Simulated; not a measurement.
**What K2AlGaO4 (built on the sites of a database entry of KAlO2) distorts into**

Wanted: the energy along a soft mode of K2AlGaO4 (built on the sites of a database entry of KAlO2) and the structure at the end.

Calculated with an electronic-structure code; DFT LDA, scalar-relativistic, plane waves, PAW.

Most raw output is cut from this account.

The structure was built from a prototype and need not be the compound's stable phase.

### Step 1. The starting structure

Symmetry: F-43m, No. 216, cubic system. Conventional cell: a = 8.064 Å, b = 8.064 Å, c = 8.064 Å, α = 90.00°, β = 90.00°, γ = 90.00°. K has 12 O at 3.35 Å and 4 Ga at 3.49 Å and 4 K at 3.49 Å nearest. Nearest to K lie 12 O at 3.34 Å and 4 Al at 3.49 Å and 4 K at 3.49 Å. Nearest to Ga lie 4 O at 1.78 Å. Al has 4 O at 1.71 Å nearest. Nearest to O lie 1 Al at 1.71 Å and 1 Ga at 1.78 Å and 6 K at 3.34 to 3.35 Å. Farther neighbours and most contacts between anions are not listed.

### Step 2. The dispersion

The cell comes from relaxations at this level that are not shown. Stability and thermal properties need the whole zone. Linear response on a 4×4×4 q mesh gives force constants as far as a supercell of that size would, and the tensors from the zone-centre run are typed in so that the long-range dipole term is interpolated apart.

Contents of input.yaml:

```yaml
crystal:
  lattice:
    - [0.0, 4.0317754496, 4.0317754496]
    - [4.0317754496, 0.0, 4.0317754496]
    - [4.0317754496, 4.0317754496, 0.0]
  atoms:
    - { symbol: K, position: [0.0, 0.0, 0.0] }
    - { symbol: K, position: [0.25, 0.25, 0.25] }
    - { symbol: Ga, position: [0.75, 0.75, 0.75] }
    - { symbol: Al, position: [0.5, 0.5, 0.5] }
    - { symbol: O, position: [0.6224526712, 0.6224526712, 0.6224526712] }
    - { symbol: O, position: [0.1326419864, 0.6224526712, 0.6224526712] }
    - { symbol: O, position: [0.6224526712, 0.6224526712, 0.1326419864] }
    - { symbol: O, position: [0.6224526712, 0.1326419864, 0.6224526712] }
kpoints:
  mp_grid: { grid: [4, 4, 4] }
hamiltonian:
  xc: lda
scf:
  occupations: { method: fixed }
output:
  eigenvalues: true
phonons:
  method: dfpt
  qmesh: [4, 4, 4]
  temperatures: { t_max: 1000, t_step: 50 }
  qpath:
    path:
      - [[0.0, 0.0, 0.0], [-0.5, -0.5, 0.0], [-0.375, -0.375, 0.25]]
      - [[-0.375, 0.0, 0.375], [0.0, 0.0, 0.0], [0.0, 0.0, 0.5], [-0.5, -0.25, 0.25], [-0.5, -0.5, 0.0]]
    npoints: 10
  non_analytic_term:
    high_frequency_dielectric_tensor: [[2.7707, 0.0, 0.0], [0.0, 2.7707, 0.0], [0.0, 0.0, 2.7707]]
    born_effective_charges:
      - { species: K, tensor: [[1.234, 0.0, 0.0], [0.0, 1.234, 0.0], [0.0, 0.0, 1.234]] }
      - { species: K, tensor: [[1.2282, 0.0, 0.0], [0.0, 1.2282, 0.0], [0.0, 0.0, 1.2282]] }
      - { species: Ga, tensor: [[2.5301, 0.0, 0.0], [0.0, 2.5301, 0.0], [0.0, 0.0, 2.5301]] }
      - { species: Al, tensor: [[2.4677, 0.0, 0.0], [0.0, 2.4677, 0.0], [0.0, 0.0, 2.4677]] }
      - { species: O, tensor: [[-1.865, -0.4797, -0.4797], [-0.4797, -1.865, -0.4797], [-0.4797, -0.4797, -1.865]] }
      - { species: O, tensor: [[-1.865, 0.4797, 0.4797], [0.4797, -1.865, -0.4797], [0.4797, -0.4797, -1.865]] }
      - { species: O, tensor: [[-1.865, -0.4797, 0.4797], [-0.4797, -1.865, 0.4797], [0.4797, 0.4797, -1.865]] }
      - { species: O, tensor: [[-1.865, 0.4797, -0.4797], [0.4797, -1.865, 0.4797], [-0.4797, 0.4797, -1.865]] }
    source: "zone-centre run at this cell"
```

Command:

```sh
$ dft run input.yaml --threads 8 --pin off --max-ram 14336MiB --backend cpu --events-out ev --progress --plain --runs-dir out
```

Run time: 5.3 min. Hardware: 8 threads of Intel Xeon Platinum 8488C (Sapphire Rapids), shared host; peak memory 1.3 GiB.

Numbers from this step:

```yaml
gap_on_the_k_mesh: 2.672 eV
volume_per_atom: 16.38 Å³
sum_rule_residual_before_enforcement: 2.98e-5 eV/Å²
lowest_frequency_on_the_path: -210.2 cm⁻¹
point_group: -43m
highest_frequency_on_the_path_or_at_a_solved_wavevector: 1026 cm⁻¹
highest_optical_mode_at_the_zone_centre_no_lo_to_term: 980.8 cm⁻¹
lowest_optical_zone_centre_mode: -210.2 cm⁻¹
lowest_mode_on_the_q_mesh_acoustic_modes_at_gamma_apart: -210.2 cm⁻¹
```

Frequencies (cm⁻¹) solved at each irreducible wavevector; negative means imaginary. Frequencies by wavevector, by row:

| q in reciprocal lattice units | star | mode 1 | mode 2 | mode 3 | mode 4 | mode 22 | mode 23 | mode 24 |
| --- | --- | --- | --- | --- | --- | --- | --- | --- |
| 0 0 0 | 1 | -210.2 | -210.2 | -210.2 | -80.8 | 929.5 | 929.5 | 980.8 |
| 0 0 0.25 | 8 | -210.2 | -175.9 | -175.9 | -76.9 | 929.4 | 971.5 | 1009 |
| 0 0 -0.5 | 4 | -210.2 | -138.7 | -138.7 | -72 | 929.4 | 966.6 | 1018 |
| 0 0.25 0.25 | 6 | -186.9 | -186.9 | -169.4 | -74.2 | 929.4 | 971.1 | 1014 |
| 0 0.25 -0.5 | 24 | -185.4 | -126.3 | -119.3 | -68.7 | 929.5 | 967.7 | 1022 |
| 0 0.25 -0.25 | 12 | -192.5 | -148.6 | -110.8 | -73 | 929.5 | 968.2 | 1019 |
| 0 -0.5 -0.5 | 3 | -169.5 | -169.5 | -63.5 | -63.5 | 929.3 | 968 | 1026 |
| 0.25 -0.5 -0.25 | 6 | -141.4 | -139.1 | -84 | -64 | 929.5 | 967.5 | 1025 |

Interpolated from a 4×4×4 q mesh, with the LO-TO term (at Γ the limit along the path; where Γ stands inside the path, tables give the limit on arrival). The phonon branches at the labelled points (cm⁻¹):

| point | branch 1 | branch 2 | branch 3 | branch 4 | branch 21 | branch 22 | branch 23 | branch 24 |
| --- | --- | --- | --- | --- | --- | --- | --- | --- |
| Γ | -210 | -210 | -210 | -81 | 930 | 930 | 981 | 996 |
| halfway | -187 | -187 | -169 | -74 | 929 | 929 | 971 | 1014 |
| X | -170 | -170 | -64 | -64 | 929 | 929 | 968 | 1026 |
| halfway | -172 | -155 | -66 | -63 | 929 | 929 | 968 | 1026 |
| U | -177 | -114 | -81 | -61 | 929 | 930 | 968 | 1025 |
| jump to K | -177 | -114 | -81 | -61 | 929 | 930 | 968 | 1025 |
| halfway | -200 | -175 | -150 | -76 | 930 | 930 | 970 | 1013 |
| Γ | -210 | -210 | -210 | -81 | 930 | 930 | 981 | 996 |
| halfway | -210 | -176 | -176 | -77 | 929 | 929 | 972 | 1009 |
| L | -210 | -139 | -139 | -72 | 929 | 929 | 967 | 1018 |
| halfway | -189 | -130 | -97 | -70 | 929 | 929 | 967 | 1022 |
| W | -141 | -139 | -84 | -64 | 929 | 930 | 968 | 1025 |
| halfway | -158 | -158 | -68 | -64 | 929 | 929 | 968 | 1026 |
| X | -170 | -170 | -64 | -64 | 929 | 929 | 968 | 1026 |

Symmetry leaves 8 wavevectors to solve. The lowest mode among them, the acoustic zeros apart, lies at q = (0, 0, -0.5) and is imaginary, 210.2i cm⁻¹, so the energy falls along it.

### Step 3. The mode frozen in, largest atomic shift 0 Å

The mode followed lies at Γ with frequency 210.2i cm⁻¹ and is 3-fold degenerate, the softest among the wavevectors solved. At small amplitude the distorted cell has space group no. 82 by a symmetry search on the positions. The undistorted cell that holds it gives the zero of energy on the same k mesh.

input.yaml, the sections that differ from step 2:

```yaml
scf:
  occupations: { method: gaussian, width: 0.02 }
output:
  forces: true
  stress: true
  eigenvalues: true
# crystal, kpoints, hamiltonian: as in step 2
# phonons: removed
```

Run time: 0.74 s. Hardware: 8 threads; peak memory 0.5 GiB; 3.7 s of CPU time.

Numbers from this step:

| Quantity | Value |
| --- | --- |
| pressure | 0.001584 GPa |
| energy from the undistorted cell | 0 meV/atom |

At this level the gap is 2.67 eV on the k-mesh of the self-consistent run, which can miss the band edges.

### Step 4. The mode frozen in, largest atomic shift 0.6 Å

The atoms are moved along the unstable eigenvector, the largest shift by 0.6 Å, with the cell fixed.

input.yaml, the sections that differ from step 3:

```yaml
crystal:
  lattice:
    - [0.0, 4.0317754496, 4.0317754496]
    - [4.0317754496, 0.0, 4.0317754496]
    - [4.0317754496, 4.0317754496, 0.0]
  atoms:
    - { symbol: K, position: [0.0, 0.0, 0.0] }
    - { symbol: K, position: [0.25, 0.25, 0.25] }
    - { symbol: Ga, position: [0.75, 0.75, 0.75] }
    - { symbol: Al, position: [0.5, 0.5, 0.5] }
    - { symbol: O, position: [0.6224526712, 0.7276827551, 0.5172225873] }
    - { symbol: O, position: [0.1326419864, 0.5172225873, 0.7276827551] }
    - { symbol: O, position: [0.5172225873, 0.6224526712, 0.1326419864] }
    - { symbol: O, position: [0.7276827551, 0.1326419864, 0.6224526712] }
# kpoints, hamiltonian, scf, output: as in step 3
```

Run time: 1.1 s. Hardware: 8 threads; peak memory 0.55 GiB.

Numbers from this step:

```yaml
pressure: -10.22 GPa
gap_on_the_k_mesh: 3.065 eV
energy_from_the_undistorted_cell: -83.56 meV/atom
```

The energy, extrapolated to zero smearing, is -83.56 meV/atom against the undistorted cell.

The run ends at a pressure of -10.22 GPa, with forces up to 0.27 eV/Å.

### Step 5. Energy along the mode, all amplitudes (two of the runs are shown above)

An imaginary frequency means negative curvature, so the energy should fall and then rise again as anharmonic terms take over.

This step gave:

```
depth at the lowest point sampled  : 83.56 meV/atom
largest atomic shift at that point : 0.6 Å
```

Table of energy from the parent by largest atomic shift:

| largest atomic shift (Å) | energy from the parent (meV/atom) |
| --- | --- |
| 0.000 | 0 |
| 0.040 | -1.04 |
| 0.080 | -4.10 |
| 0.140 | -12.2 |
| 0.220 | -28.1 |
| 0.320 | -52.2 |
| 0.450 | -79.1 |
| 0.600 | -83.6 |

Displacement at unit largest shift by atom:

| atom | x (Å) | y (Å) | z (Å) | size |
| --- | --- | --- | --- | --- |
| K1 | 0.000 | 0.000 | 0.000 | 0.000 |
| K2 | 0.000 | 0.000 | 0.000 | 0.000 |
| Ga3 | 0.000 | 0.000 | 0.000 | 0.000 |
| Al4 | 0.000 | 0.000 | 0.000 | 0.000 |
| O5 | 0.000 | -0.707 | 0.707 | 1.000 |
| O6 | 0.000 | 0.707 | -0.707 | 1.000 |
| O7 | 0.000 | -0.707 | -0.707 | 1.000 |
| O8 | 0.000 | 0.707 | 0.707 | 1.000 |

The lowest of the steps tried is the last one, at 0.6 Å, 83.6 meV/atom below the parent; the bottom of the well need not coincide with a step.

### Step 6. Relaxing from the distorted cell

Starting from the lowest point found, all atoms and the cell are let go, so that strain and other modes of the same symmetry can join in.

Edit input.yaml of step 4 so:

```diff
@@ -19,3 +19,3 @@
 scf:
-  occupations: { method: gaussian, width: 0.02 }
+  occupations: { method: fixed }
 output:
@@ -24 +24,10 @@
   eigenvalues: true
+  write_density: true
+  write_potential: true
+  elf: true
+  volumetric_format: npy
+relax:
+  adjacent_minimum: "off"
+  f_tol: 0.002
+  max_steps: 120
+  cell: { stress_tol: 0.03 }
```

It took 12 s on 8 threads; peak memory 0.62 GiB.

Step by step:

| step | energy less that of the first step (eV) | largest force component (eV/Å) | pressure (GPa) | volume (Å³) |
| --- | --- | --- | --- | --- |
| 1 | 0.0000 | 0.2496 | -10.22 | 131.07 |
| 2 | -0.5895 | 0.2888 | -3.33 | 116.83 |
| 3 | -0.6541 | 0.0945 | 0.01 | 112.62 |
| 4 | -0.6596 | 0.0258 | 0.12 | 112.71 |
| 5 | -0.6601 | 0.0120 | 0.07 | 112.68 |
| 6 | -0.6606 | 0.0118 | -0.03 | 112.59 |
| 7 | -0.6606 | 0.0009 | 0.00 | 112.59 |
| 8* | -0.6292 | 0.0021 | -0.52 | 112.59 |
| 9 | -0.6336 | 0.0017 | 0.03 | 111.75 |
| 10 | -0.6334 | 0.0001 | 0.00 | 111.80 |
| 11* | -0.6308 | 0.0002 | -0.02 | 111.80 |
| 12 | -0.6310 | 0.0002 | 0.00 | 111.74 |
| 13* | -0.6309 | 0.0002 | 0.00 | 111.74 |

Relaxation steps marked * repeat the geometry before them on a plane-wave basis chosen anew for their cell, so energy and pressure can jump there.

Forces are held to the 4 operations that the run works with; a distortion that breaks them can't arise in this run.

| conventional cell, symmetrised | before | after | change |
| --- | --- | --- | --- |
| a (Å) | 5.702 | 5.477 | -3.9 % |
| b (Å) | 5.702 | 5.477 | -3.9 % |
| c (Å) | 8.064 | 7.450 | -7.6 % |
| volume (Å³/atom) | 16.38 | 13.97 | -14.8 % |

The atoms that moved most (Å, as changes of fractional coordinates times the final cell):

| atom | dx | dy | dz | length |
| --- | --- | --- | --- | --- |
| O5 | 0.001 | -0.081 | 0.069 | 0.106 |
| O8 | -0.001 | 0.069 | 0.081 | 0.106 |
| O7 | -0.001 | -0.069 | -0.081 | 0.106 |
| O6 | 0.001 | 0.081 | -0.069 | 0.106 |

Numbers from this step:

```yaml
pressure: -0.004439 GPa
gap_on_the_k_mesh: 3.943 eV
volume_per_atom: 13.97 Å³
```

Valence density in the ac plane of the conventional cell at fractional y = 0.250, with atoms of K and Ga within 0.2 Å of it. It is the smooth field of the valence electrons, not physical close to the nuclei.

Values in e/Å³, 11 rows by 16 columns, each cell a mean:
```
 0  0  0  0  0  0  0  0  0  2  2  1  0  0  0  0
 0  0  0  1  1  1  0  0  0  1  1  1  1  0  0  0
 0  0  1  4  4  2  0  0  0  0  1 13 22  2  0  0
 0  0  1  2  2  1  0  0  0  0  1  3  4  1  0  0
 0  0  0  0  0  0  0  0  0  2  2  1  0  0  0  0
 0  1  1  1  0  0  0  0  0  1  1  0  0  0  0  0
 0  1  2  1  0  0  0  0  0  0  0  0  0  0  0  0
 0  0  1  6 10  1  0  0  0  0  1  3  3  1  0  0
 0  0  1 10 17  2  0  0  0  0  1  3  4  2  0  0
 0  1  1  1  0  0  0  0  0  0  0  1  1  0  0  0
 0  2  2  1  0  0  0  0  0  0  1  0  0  0  0  0
```
Columns run along a (7.4 Å), rows up along c (7.7 Å), edges of the conventional cell, whose origin can differ from the input's. Atoms in or near the plane, at fractional coordinates: K at (0.75, 0.25), K at (0.25, 0.75), Ga at (0.25, 0.25), Ga at (0.75, 0.75).

Electrostatic potential energy in the ac plane of the conventional cell at fractional y = 0.250, with atoms of K and Ga within 0.2 Å of it. With pseudopotentials it is smooth inside the atoms' cores, unlike the true potential.

Ten even steps from '_' (-32 eV) to '@' (11 eV), each cell a mean:
```
@@@@@@@@@@@@@@@@@@@@@@@@++--**@@@@@@@@@@@@
@@@@@@@@@@@@@@@@@@@@@@@@++--**@@@@@@@@@@@@
@@@@@@%%##**##%%@@@@@@@@%%####****##@@@@@@
@@@@%%**::..::**%%@@@@@@@@##==----==##@@@@
@@@@%%--______--%%@@@@@@@@**--====--**@@@@
@@@@%%--______--%%@@@@@@%%**--====--**@@@@
@@@@%%**::..::**%%@@@@@@@@##==----==##@@@@
@@@@@@%%##**##%%@@@@@@@@%%####****##@@@@@@
@@@@@@@@@@@@@@@@@@@@@@@@++--**%%@@@@@@@@@@
@@@@@@@@@@@@@@@@@@@@@@@@++--**@@@@@@@@@@@@
@@%%++**@@@@@@@@@@@@@@@@%%%%@@@@@@@@@@@@@@
@@**::--%%@@@@@@@@@@@@@@@@@@@@@@@@@@@@@@@@
@@%%++++%%%%%%@@@@@@@@@@@@@@@@%%%%%%@@@@@@
@@@@%%##++==++##@@@@@@@@@@%%**====**%%@@@@
@@@@%%++--==--++%%@@@@@@@@**::____::##@@@@
@@@@##==========##@@@@@@%%++________**%%@@
@@@@%%++--==--++%%@@@@@@@@**::____::**@@@@
@@@@%%##++==++##@@@@@@@@@@%%**----**%%@@@@
@@%%++++##%%%%@@@@@@@@@@@@@@%%%%%%%%@@@@@@
@@**::--%%@@@@@@@@@@@@@@@@@@@@@@@@@@@@@@@@
@@%%++**@@@@@@@@@@@@@@@@@@%%@@@@@@@@@@@@@@
```
Columns run along a (7.4 Å; values clipped at the 3rd and 97th percentile), rows up along c (7.7 Å), edges of the conventional cell, whose origin can differ from the input's. Atoms in or near the plane, at fractional coordinates: K at (0.75, 0.25), K at (0.25, 0.75), Ga at (0.25, 0.25), Ga at (0.75, 0.75).

ELF in the ac plane of the conventional cell at fractional y = 0.250, with atoms of K and Ga within 0.2 Å of it. It is the smooth field of the valence electrons, not physical close to the nuclei.

Ten even steps from '_' (0.02) to '@' (0.86), each cell a mean:
```
--**%%##++..______..++%%@@@@@@##::________
__::::........____..++%%@@@@%%++::________
______::++####==____==##%%##++--........__
____--%%@@@@@@%%--__..--==--::..........__
____++@@@@%%@@@@++____........____......__
____**@@@@%%@@@@++____........____......__
____--%%@@@@@@%%--__..--==--::..........__
______--++####==____--##%%##++--::......__
__::::........____..++%%@@@@%%++::..______
--**%%##==..______..++%%@@@@@@**--________
**@@@@@@%%==..______--##@@@@%%++..______::
##@@@@@@%%==..______..--++++--..________--
##%%%%%%**::....________..__..--==--____--
==****++::........________--##@@@@%%==__..
..::::::____........____..##@@@@@@@@##::__
__......______......____--%%@@%%%%@@%%::__
..::::::______......____::##@@@@@@@@##..__
==****++::........________--##@@@@%%==____
##%%%%%%**--....__________....--==--____::
##@@@@@@%%==..________--++++--..________--
**@@@@@@%%==..______--**%%@@%%++..______::
```
Columns run along a (7.4 Å), rows up along c (7.7 Å), edges of the conventional cell, whose origin can differ from the input's. Atoms in or near the plane, at fractional coordinates: K at (0.75, 0.25), K at (0.25, 0.75), Ga at (0.25, 0.25), Ga at (0.75, 0.75).

The distorted start has space group I-4; the relaxation ends in I-4.

### Step 7. The new phase in its own primitive cell

The relaxed structure is symmetrised, reduced to its primitive cell and relaxed tightly, as its phonons need.

Contents of input.yaml:

```yaml
crystal:
  lattice:
    - [-2.738508568, 2.738508568, 3.7249822978]
    - [2.738508568, -2.738508568, 3.7249822978]
    - [2.738508568, 2.738508568, -3.7249822978]
  atoms:
    - { symbol: K, position: [0.0, 0.0, 0.0] }
    - { symbol: K, position: [0.25, 0.75, 0.5] }
    - { symbol: Ga, position: [0.75, 0.25, 0.5] }
    - { symbol: Al, position: [0.5, 0.5, 0.0] }
    - { symbol: O, position: [0.4979518447, 0.3791258699, 0.6320142076] }
    - { symbol: O, position: [0.7471116623, 0.8659376371, 0.3679857924] }
    - { symbol: O, position: [0.1340623629, 0.5020481553, 0.8811740252] }
    - { symbol: O, position: [0.6208741301, 0.2528883377, 0.1188259748] }
kpoints:
  mp_grid: { grid: [6, 6, 6] }
hamiltonian:
  xc: lda
scf:
  occupations: { method: fixed }
output:
  forces: true
  stress: true
  eigenvalues: true
relax:
  adjacent_minimum: "off"
  f_tol: 0.001
  max_steps: 60
  cell: { stress_tol: 0.01 }
```

Elapsed: 3.7 s, on 8 threads; peak memory 0.62 GiB.

Little changed from the start: no atom moved by 0.005 Å and no cell edge by 0.1 %.

This step gave:

```yaml
pressure: -0.004632 GPa
direct_gap_on_mesh: 3.943 eV
```

The largest force component left is 0.21 meV/Å and the pressure is -0.005 GPa, within the tolerances set. The cell now holds 13.97 Å³/atom.

(Continued in part 2 of 2.)

[Logs are printed without paths, hosts, clocks, repeated set-up lines and the standing remarks that a program may print on its own settings, such as how far it seeks lower states.]

[Hosts, paths, dates, database ids (printed as entryN), source tags and the programs' standing remarks are cut or masked in the printed files.]
